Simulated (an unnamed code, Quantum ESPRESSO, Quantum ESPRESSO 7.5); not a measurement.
**STM maps of BP(110), 5 layers**

What would a tunnelling microscope show on BP(110), 5 layers at either bias?

Method: plane-wave DFT, PBE, GBRV ultrasoft pseudopotentials (geometry and cross-check by the unnamed code with PAW datasets; geometry under PBE), in Quantum ESPRESSO 7.5.

## Step 1: The starting structure

The cell holds 10 atoms: 5 B and 5 P. Cell: a = 4.550 Å, b = 3.217 Å, c = 22.435 Å, α = 90.0°, β = 90.0°, γ = 90.0°. It derives from BP. Vacuum lies along c.

## Step 2: Geometry from the unnamed code

The geometry comes first, from a plane-wave PAW code, so that the later runs on this slab share one structure.

Contents of input.yaml:

```yaml
crystal:
  lattice:
    - [4.55, 0.0, 0.0]
    - [0.0, 3.2173358544, 0.0]
    - [0.0, 0.0, 22.4346717088]
  atoms:
    - { symbol: B, position: [0.0, 0.0, 0.35659091] }
    - { symbol: P, position: [0.25, 0.5, 0.35659091] }
    - { symbol: B, position: [0.5, 0.5, 0.428295455] }
    - { symbol: P, position: [0.75, 0.0, 0.428295455] }
    - { symbol: B, position: [0.0, 0.0, 0.5] }
    - { symbol: P, position: [0.25, 0.5, 0.5] }
    - { symbol: B, position: [0.5, 0.5, 0.571704545] }
    - { symbol: P, position: [0.75, 0.0, 0.571704545] }
    - { symbol: B, position: [0.0, 0.0, 0.64340909] }
    - { symbol: P, position: [0.25, 0.5, 0.64340909] }
kpoints:
  mp_grid: { grid: [4, 6, 1] }
hamiltonian:
  xc: pbe
scf:
  occupations: { method: fermi_dirac, width: 0.05 }
  convergence: { dr2_threshold: 1.0e-08 }
relax:
  f_tol: 0.02
  constraints: [{ sites: [4, 5] }]
output:
  write_potential: true
  write_density: true
  volumetric_format: npy
```

Launch:

```bash
dft run input.yaml --threads 2 --pin off --max-ram 4096MiB --backend cpu --events-out ev --progress --plain --runs-dir out
```

Numbers of over 12 decimals in the logs are rounded to 6 here.

Output:

```text
Engine: dft, aarch64-unknown-linux-gnu
Pseudopotentials: kind: paw
Pseudopotential: B, paw, valence charge 3, recommended cutoff 420 eV (normal), B.paw
Pseudopotential: P, paw, valence charge 5, recommended cutoff 420 eV (normal), P.paw
Functional definition: PBE
  parameter kappa = 0.804
  parameter beta = 0.066725
  exchange = pbe_x(kappa = kappa, mu = beta*pi^2/3)
  correlation = pbe_c(beta = beta)
Crystal: 10 atoms, lattice volume = 328.418 Å³
Basis set: ecut = 420 eV, 6463 PW (Γ), exchange–correlation on 64×48×300 points (8 copies of the dense FFT grid, shifted against one another)
Bands: 30, of which v1, the nominal top of the filled ones, is band 20 counted from 1 (19 counted from 0)
Symmetry: 4 space group operations
Space group: Pmm2 (ITA 25), of the structure as read, at distance tolerance 6.9e-5 Å
k-points: 12 of 24 (time reversal used)
Non-local potential: B, projectors of the file, l = 0: 2, l = 1: 2, l = 2: 1
Non-local potential: P, projectors of the file, l = 0: 2, l = 1: 2, l = 2: 2
PAW form: soft (Blöchl's): semilocal exchange-correlation on the pseudo side does not see the compensation charge
PAW one-centre angular grid: B, 110 points (default); XC on 64 Gauss nodes
PAW one-centre angular grid: P, 110 points (default); XC on 64 Gauss nodes
Initial density: superposition of atomic densities (neutral atoms: chi_scale 0, normalization atom), corrected by the library's trained network
Initial wavefunctions: pseudopotential atomic-orbital guess
Functional: x = pbe(κ = 0.804, μ = 0.219515), c = pbe(β = 0.066725)
SCF iter   1: F=—  HF=-4557.139907 eV  |F-HF|=—  |Δ(HF+E_count)|=         —  Δρ=7.14e-3  dr2=4.46e-1  ethr=1.77e-3  ⟨swp⟩=9.0  Hψ=2451  notcnv=0  defer=17
preconditioner: auto → LDOS  [insulator: Δε(μ)=0.164 eV  Ē_g=9.767 eV  σ=0.050 eV  W_gap=0.68  n_scr=30 (ndim 8)  ℏωp=13.0 eV  f_vac=0.542  D(μ)=1.37/eV (n_scr^D=6)  ε∞_Penn≈2.8  β→1.0]
SCF iter   2: F=—  HF=-4557.092892 eV  |F-HF|=—  |Δ(HF+E_count)|=   4.70e-2  Δρ=3.04e-3  dr2=1.10e-1  ethr=1.11e-3  ⟨swp⟩=4.0  Hψ=742  notcnv=0  defer=37
SCF iter   3: F=—  HF=-4557.077860 eV  |F-HF|=—  |Δ(HF+E_count)|=   1.50e-2  Δρ=1.09e-3  dr2=1.13e-2  ethr=2.74e-4  ⟨swp⟩=3.3  Hψ=595  notcnv=0  defer=38
SCF iter   4: F=—  HF=-4557.076668 eV  |F-HF|=—  |Δ(HF+E_count)|=   1.19e-3  Δρ=3.48e-4  dr2=6.43e-4  ethr=2.83e-5  ⟨swp⟩=2.2  Hψ=510  notcnv=0  defer=38
SCF iter   5: F=—  HF=-4557.076614 eV  |F-HF|=—  |Δ(HF+E_count)|=   5.37e-5  Δρ=9.31e-5  dr2=4.89e-5  ethr=1.61e-6  ⟨swp⟩=2.1  Hψ=549  notcnv=0  defer=38
SCF iter   6: F=—  HF=-4557.076618 eV  |F-HF|=—  |Δ(HF+E_count)|=   3.61e-6  Δρ=2.87e-5  dr2=4.26e-6  ethr=1.22e-7  ⟨swp⟩=2.0  Hψ=495  notcnv=0  defer=38
SCF iter   7: F=—  HF=-4557.076652 eV  |F-HF|=—  |Δ(HF+E_count)|=   3.44e-5  Δρ=8.88e-6  dr2=3.22e-7  ethr=1.07e-8  ⟨swp⟩=2.2  Hψ=604  notcnv=0  defer=38
SCF iter   8: F=—  HF=-4557.076653 eV  |F-HF|=—  |Δ(HF+E_count)|=   4.74e-7  Δρ=2.52e-6  dr2=4.47e-8  ethr=8.04e-10  ⟨swp⟩=2.0  Hψ=535  notcnv=0  defer=38
SCF iter   9: F=-4557.076653 eV  HF=-4557.076653 eV  |F-HF|=6.54e-9  |Δ(HF+E_count)|=   2.98e-8  Δρ=6.96e-7  dr2=2.95e-9  ethr=2.50e-11  ⟨swp⟩=10.0  Hψ=2443  notcnv=0
SCF 1 converged in 9 iterations: F = -4557.076653 eV  dr2 = 2.95e-9
  greatest PAW one-centre occupation: 0.782 electrons in one spin orbital (limit 2), on the P atom at site 9 (counted from 0), in its partial waves of l = 0
relax step   1: F+E_penalty+E_count = -4557.07665269 eV  Δ(F+E_penalty+E_count) = +0.000e0 eV  max|allowed force component| = 2.308e0 eV/Å  Δτ_max = 0.0000 Å  (9 SCF iters, accepted)
Initial density: handed on by an earlier stage of this run
Initial wavefunctions: those handed on with the density
iter 1 solved again at ethr=8.63e-4 eV; its pass at ethr=3.10e-3 eV (dr2=3.45e-1 eV) is discarded
SCF iter   1: F=—  HF=-4558.225287 eV  |F-HF|=—  |Δ(HF+E_count)|=         —  Δρ=9.86e-3  dr2=3.40e-1  ethr=8.63e-4  ⟨swp⟩=1.3  Hψ=1686  notcnv=0  defer=35
preconditioner: auto → Resta (q_TF=auto, 1.921 Å⁻¹)  ε∞=2.7  [insulator: Δε(μ)=0.461 eV  Ē_g=9.874 eV  σ=0.050 eV  W_gap=0.98  n_scr=30 (ndim 8)  ℏωp=13.0 eV  f_vac=0.545  D(μ)=0.04/eV (n_scr^D=0)  ε∞_Penn≈2.7  vacuum switching on, ρ_ref=7.1e-3 e/Å³]
SCF iter   2: F=—  HF=-4558.155511 eV  |F-HF|=—  |Δ(HF+E_count)|=   6.98e-2  Δρ=3.98e-3  dr2=3.96e-2  ethr=8.51e-4  ⟨swp⟩=2.5  Hψ=554  notcnv=0  defer=35
preconditioner: auto → LDOS  [insulator: Δε(μ)=0.255 eV  Ē_g=9.840 eV  σ=0.050 eV  W_gap=0.86  n_scr=30 (ndim 8)  ℏωp=13.0 eV  f_vac=0.545  D(μ)=0.29/eV (n_scr^D=2)  ε∞_Penn≈2.7  β→1.0]
SCF iter   3: F=—  HF=-4558.158337 eV  |F-HF|=—  |Δ(HF+E_count)|=   2.83e-3  Δρ=1.24e-3  dr2=1.91e-2  ethr=9.89e-5  ⟨swp⟩=3.0  Hψ=640  notcnv=0  defer=36
SCF iter   4: F=—  HF=-4558.155355 eV  |F-HF|=—  |Δ(HF+E_count)|=   2.98e-3  Δρ=3.68e-4  dr2=1.04e-3  ethr=4.78e-5  ⟨swp⟩=2.3  Hψ=542  notcnv=0  defer=36
SCF iter   5: F=—  HF=-4558.155331 eV  |F-HF|=—  |Δ(HF+E_count)|=   2.33e-5  Δρ=1.09e-4  dr2=4.45e-5  ethr=2.60e-6  ⟨swp⟩=2.3  Hψ=573  notcnv=0  defer=35
SCF iter   6: F=—  HF=-4558.155356 eV  |F-HF|=—  |Δ(HF+E_count)|=   2.43e-5  Δρ=3.33e-5  dr2=7.69e-6  ethr=1.11e-7  ⟨swp⟩=2.1  Hψ=553  notcnv=0  defer=35
SCF iter   7: F=—  HF=-4558.155394 eV  |F-HF|=—  |Δ(HF+E_count)|=   3.85e-5  Δρ=1.33e-5  dr2=1.03e-6  ethr=1.92e-8  ⟨swp⟩=2.0  Hψ=516  notcnv=0  defer=38
SCF iter   8: F=—  HF=-4558.155395 eV  |F-HF|=—  |Δ(HF+E_count)|=   1.25e-6  Δρ=3.65e-6  dr2=4.49e-8  ethr=2.58e-9  ⟨swp⟩=2.0  Hψ=530  notcnv=0  defer=38
SCF iter   9: F=-4558.155396 eV  HF=-4558.155396 eV  |F-HF|=2.76e-8  |Δ(HF+E_count)|=   2.09e-7  Δρ=1.03e-6  dr2=2.29e-9  ethr=2.50e-11  ⟨swp⟩=10.2  Hψ=2519  notcnv=0
SCF 2 converged in 9 iterations: F = -4558.155396 eV  dr2 = 2.29e-9
  greatest PAW one-centre occupation: 0.787 electrons in one spin orbital (limit 2), on the P atom at site 9 (counted from 0), in its partial waves of l = 0
relax step   2: F+E_penalty+E_count = -4558.15539562 eV  Δ(F+E_penalty+E_count) = -1.079e0 eV  max|allowed force component| = 1.561e0 eV/Å  Δτ_max = 0.1948 Å  (9 SCF iters, accepted)
iter 1 solved again at ethr=3.72e-4 eV; its pass at ethr=3.10e-3 eV (dr2=1.49e-1 eV) is discarded
SCF iter   1: F=—  HF=-4558.590710 eV  |F-HF|=—  |Δ(HF+E_count)|=         —  Δρ=8.57e-3  dr2=1.54e-1  ethr=3.72e-4  ⟨swp⟩=2.2  Hψ=1854  notcnv=0  defer=33
preconditioner: auto → Resta (q_TF=auto, 1.921 Å⁻¹)  ε∞=2.7  [insulator: Δε(μ)=0.620 eV  Ē_g=9.854 eV  σ=0.050 eV  W_gap=1.00  n_scr=30 (ndim 8)  ℏωp=13.0 eV  f_vac=0.547  D(μ)=0.01/eV (n_scr^D=0)  ε∞_Penn≈2.7  vacuum switching on, ρ_ref=7.0e-3 e/Å³]
SCF iter   2: F=—  HF=-4558.592997 eV  |F-HF|=—  |Δ(HF+E_count)|=   2.29e-3  Δρ=4.15e-3  dr2=3.21e-2  ethr=3.72e-4  ⟨swp⟩=3.2  Hψ=577  notcnv=0  defer=33
SCF iter   3: F=—  HF=-4558.606774 eV  |F-HF|=—  |Δ(HF+E_count)|=   1.38e-2  Δρ=1.12e-3  dr2=1.12e-2  ethr=8.04e-5  ⟨swp⟩=2.6  Hψ=582  notcnv=0  defer=34
SCF iter   4: F=—  HF=-4558.606595 eV  |F-HF|=—  |Δ(HF+E_count)|=   1.79e-4  Δρ=4.06e-4  dr2=1.14e-3  ethr=2.80e-5  ⟨swp⟩=2.1  Hψ=434  notcnv=0  defer=34
SCF iter   5: F=—  HF=-4558.606826 eV  |F-HF|=—  |Δ(HF+E_count)|=   2.31e-4  Δρ=1.02e-4  dr2=4.81e-5  ethr=2.85e-6  ⟨swp⟩=2.2  Hψ=543  notcnv=0  defer=34
SCF iter   6: F=—  HF=-4558.606856 eV  |F-HF|=—  |Δ(HF+E_count)|=   3.06e-5  Δρ=2.44e-5  dr2=3.69e-6  ethr=1.20e-7  ⟨swp⟩=2.0  Hψ=538  notcnv=0  defer=34
SCF iter   7: F=—  HF=-4558.606888 eV  |F-HF|=—  |Δ(HF+E_count)|=   3.19e-5  Δρ=7.75e-6  dr2=2.34e-7  ethr=9.22e-9  ⟨swp⟩=2.0  Hψ=569  notcnv=0  defer=37
SCF iter   8: F=—  HF=-4558.606888 eV  |F-HF|=—  |Δ(HF+E_count)|=   2.16e-7  Δρ=1.84e-6  dr2=1.57e-8  ethr=5.84e-10  ⟨swp⟩=2.1  Hψ=529  notcnv=0  defer=37
SCF iter   9: F=-4558.606888 eV  HF=-4558.606888 eV  |F-HF|=8.98e-10  |Δ(HF+E_count)|=   1.09e-8  Δρ=4.58e-7  dr2=9.65e-10  ethr=2.50e-11  ⟨swp⟩=9.6  Hψ=2359  notcnv=0
SCF 3 converged in 9 iterations: F = -4558.606888 eV  dr2 = 9.65e-10
  greatest PAW one-centre occupation: 0.795 electrons in one spin orbital (limit 2), on the P atom at site 9 (counted from 0), in its partial waves of l = 0
relax step   3: F+E_penalty+E_count = -4558.60688840 eV  Δ(F+E_penalty+E_count) = -4.515e-1 eV  max|allowed force component| = 3.146e-1 eV/Å  Δτ_max = 0.1948 Å  (9 SCF iters, accepted)
[...]
relax step   4: F+E_penalty+E_count = -4558.58918156 eV  Δ(F+E_penalty+E_count) = +1.771e-2 eV  max|allowed force component| = 4.315e-1 eV/Å  Δτ_max = 0.0926 Å  (8 SCF iters, rejected (line search))
[...]
relax step   5: F+E_penalty+E_count = -4558.62806477 eV  Δ(F+E_penalty+E_count) = -2.118e-2 eV  max|allowed force component| = 2.914e-2 eV/Å  Δτ_max = 0.0403 Å  (8 SCF iters, accepted)
SCF iter   1: F=—  HF=-4558.628240 eV  |F-HF|=—  |Δ(HF+E_count)|=         —  Δρ=2.46e-4  dr2=1.91e-4  ethr=3.54e-6  ⟨swp⟩=2.0  Hψ=875  notcnv=0  defer=37
preconditioner: auto → Resta (q_TF=auto, 1.921 Å⁻¹)  ε∞=2.7  [insulator: Δε(μ)=0.557 eV  Ē_g=9.879 eV  σ=0.050 eV  W_gap=0.99  n_scr=30 (ndim 8)  ℏωp=13.0 eV  f_vac=0.548  D(μ)=0.02/eV (n_scr^D=0)  ε∞_Penn≈2.7  vacuum switching on, ρ_ref=7.1e-3 e/Å³]
SCF iter   2: F=—  HF=-4558.628203 eV  |F-HF|=—  |Δ(HF+E_count)|=   3.73e-5  Δρ=1.07e-4  dr2=2.29e-5  ethr=4.78e-7  ⟨swp⟩=2.6  Hψ=622  notcnv=0  defer=37
SCF iter   3: F=—  HF=-4558.628197 eV  |F-HF|=—  |Δ(HF+E_count)|=   5.66e-6  Δρ=3.33e-5  dr2=4.03e-6  ethr=5.72e-8  ⟨swp⟩=2.7  Hψ=570  notcnv=0  defer=37
SCF iter   4: F=—  HF=-4558.628231 eV  |F-HF|=—  |Δ(HF+E_count)|=   3.34e-5  Δρ=1.09e-5  dr2=1.02e-6  ethr=1.01e-8  ⟨swp⟩=2.4  Hψ=469  notcnv=0  defer=37
SCF iter   5: F=—  HF=-4558.628231 eV  |F-HF|=—  |Δ(HF+E_count)|=   6.05e-8  Δρ=3.13e-6  dr2=3.86e-8  ethr=2.55e-9  ⟨swp⟩=2.4  Hψ=488  notcnv=0  defer=37
SCF iter   6: F=-4558.628231 eV  HF=-4558.628231 eV  |F-HF|=1.69e-9  |Δ(HF+E_count)|=   8.40e-9  Δρ=9.34e-7  dr2=3.39e-9  ethr=2.50e-11  ⟨swp⟩=9.8  Hψ=2407  notcnv=0
SCF 6 converged in 6 iterations: F = -4558.628231 eV  dr2 = 3.39e-9
relax step   6: F+E_penalty+E_count = -4558.62823078 eV  Δ(F+E_penalty+E_count) = -1.660e-4 eV  max|allowed force component| = 6.944e-3 eV/Å  Δτ_max = 0.0029 Å  (6 SCF iters, accepted)
NSCF: frozen V_eff on 12 k-points
the band table was solved once a step of the walk had ended and its energy, with any forces and stress, was formed, with the checks that follow a solve (2486 applications of the Hamiltonian). They found nothing against the state; the energy, forces and stress were not computed again (output.eigenvalues in the input reference)
SCF converged after 6 iterations
Free energy (F): -4558.628231 eV
Harris-Foulkes:  -4558.628231 eV  (|F-HF|=1.69e-9)
Internal energy: -4558.627884 eV  (E = F + TS)
E sigma→0 (E₀):  -4558.628057 eV
Entropy (-TS):   -0.000347 eV (-0.035 meV/atom)
Fermi energy:    -0.181609 eV
--- Per-component energies (eV) ---
  E_band       = -251.547176
  E_kinetic    = 593.320968
  E_local      = -15702.215387  (includes V_loc(G=0)·N_el)
  E_nonlocal   = 228.788743
  E_hartree    = 7586.822131
  E_xc         = -467.976834
  E_vxc        = -494.038991  (∫ρ·V_xc dr)
  E_paw        = -3239.787692  (= ΣΔE_a)
  E_vpaw       = -51.049600  (= ΣTr[D̂ρ^β])
  E_aug_tail   = 0.000003  (compensation charges beyond the density's cutoff)
  E_ewald      = 6442.420186
  E_smearing   = -0.000347  (= −TS)
  E_closure    = 0.000000  (closes the sum)
  Σ components = -4558.628231   (vs F -4558.628231, Δ=0.00e0)
--- Forces (eV/Å), atoms counted from 1 ---
  atom   1  B      0.00037592    -0.00000000     0.00065973
  atom   2  P     -0.00407281     0.00000000     0.00140111
  atom   3  B      0.00156257    -0.00000000    -0.00694378
  atom   4  P     -0.00269211    -0.00000000     0.00348877
  atom   5  B      0.05605584    -0.00000000     0.00000000
  atom   6  P     -0.04649873     0.00000000     0.00000000
  atom   7  B      0.00156257    -0.00000000     0.00694378
  atom   8  P     -0.00269211    -0.00000000    -0.00348877
  atom   9  B      0.00037592    -0.00000000    -0.00065973
  atom  10  P     -0.00407281     0.00000000    -0.00140111
  max |Σ_I F_I| component: 9.57e-5 eV/Å
--- Band table (eV; the first three rows and the last of 12) ---
  k-point 0: bands = [... 16 lower, -1.0438, -1.0213, -0.5179, -0.4687, 1.3136, 1.7632, 2.2310, 2.7262, ... 6 higher]
  k-point 1: bands = [... 16 lower, -2.2846, -2.1325, -1.1090, -1.0388, 1.2329, 2.3483, 2.8172, 3.1193, ... 6 higher]
  k-point 2: bands = [... 16 lower, -3.1731, -2.6459, -1.8974, -1.3299, 0.6130, 1.2568, 2.2827, 2.3081, ... 6 higher]
  k-point 11: bands = [... 16 lower, -2.7272, -2.3709, -1.2630, -0.7502, 0.6405, 1.4980, 3.8499, 4.1707, ... 6 higher]
--- Relaxed structure (6 steps of the walk, 5 accepted, 0 SCFs on fresh bases) ---
  F+E_penalty+E_count = -4558.62823078 eV   max|allowed force component| = 6.944e-3 eV/Å
  atoms:
    - { symbol: B, position: [0.056177, -4.410123544324584e-18, 0.372074] }
    - { symbol: P, position: [0.262757, 0.5, 0.350300] }
    - { symbol: B, position: [0.498513, 0.5, 0.427680] }
    - { symbol: P, position: [0.742514, 5.877009760582104e-19, 0.427924] }
    - { symbol: B, position: [0.0, 0.0, 0.500000] }
    - { symbol: P, position: [0.250000, 0.5, 0.500000] }
    - { symbol: B, position: [0.498513, 0.5, 0.572320] }
    - { symbol: P, position: [0.742514, 5.877009760582095e-19, 0.572076] }
    - { symbol: B, position: [0.056177, -4.410123544324584e-18, 0.627926] }
    - { symbol: P, position: [0.262757, 0.5, 0.649700] }
```

The job ended after 25 s (2 threads of Arm Neoverse V2, shared host; peak memory 0.5 GiB; 49 s of CPU time).

Relaxation path:

| step | energy less that of the first step (eV) | largest force component (eV/Å) |
| --- | --- | --- |
| 1 | 0.0000 | 2.3080 |
| 2 | -1.0787 | 1.5610 |
| 3 | -1.5302 | 0.3146 |
| 4 | -1.5125 | 0.4315 |
| 5 | -1.5514 | 0.0291 |
| 6 | -1.5516 | 0.0069 |

Relaxation step 4 was tried and not accepted.

Forces are held to the 4 operations that the run works with; a distortion that breaks them can't arise in this run.

The atoms that moved most (Å):

| atom | dx | dy | dz | length |
| --- | --- | --- | --- | --- |
| B9 | 0.256 | 0.000 | -0.347 | 0.431 |
| B1 | 0.256 | 0.000 | 0.347 | 0.431 |
| P2 | 0.058 | 0.000 | -0.141 | 0.153 |
| P10 | 0.058 | 0.000 | 0.141 | 0.153 |
| P4 | -0.034 | 0.000 | -0.008 | 0.035 |
| P8 | -0.034 | 0.000 | 0.008 | 0.035 |
| B3 | -0.007 | 0.000 | -0.014 | 0.015 |
| B7 | -0.007 | 0.000 | 0.014 | 0.015 |

The relaxed structure:

```cif
data_structure
_symmetry_space_group_name_H-M 'P 1'
_symmetry_Int_Tables_number 1
_cell_length_a 4.5500
_cell_length_b 3.2173
_cell_length_c 22.4347
_cell_angle_alpha 90.000
_cell_angle_beta 90.000
_cell_angle_gamma 90.000
_cell_volume 328.42
loop_
_atom_site_label
_atom_site_type_symbol
_atom_site_fract_x
_atom_site_fract_y
_atom_site_fract_z
_atom_site_occupancy
B1 B 0.05618 0.00000 0.37207 1
P2 P 0.26276 0.50000 0.35030 1
B3 B 0.49851 0.50000 0.42768 1
P4 P 0.74251 0.00000 0.42792 1
B5 B 0.00000 0.00000 0.50000 1
P6 P 0.25000 0.50000 0.50000 1
B7 B 0.49851 0.50000 0.57232 1
P8 P 0.74251 0.00000 0.57208 1
B9 B 0.05618 0.00000 0.62793 1
P10 P 0.26276 0.50000 0.64970 1
```

The relaxation lowers the energy by 155 meV an atom. Held were the atoms numbered 5 and 6; the forces quoted are those on the free ones.

Numbers from this step:

```
free energy             : -4558.6282 eV
energy at zero smearing : -4558.6281 eV
Fermi energy            : -0.1816 eV
gap by band count       : 0.5567 eV
symmetry operations     : 4
```

[end of part 1 of 5]

[Logs are printed without paths, hosts, clocks, repeated set-up lines and the standing remarks that a program may print on its own settings, such as how far it seeks lower states.]

[Hosts, paths, dates, database ids (printed as entryN), source tags and the programs' standing remarks are cut or masked in the printed files.]

[Maps of the electrostatic potential energy from the unnamed code leave out the sawtooth potential of an applied field or a dipole correction, so their vacuum need not be flat; planar profiles and work functions include it.]
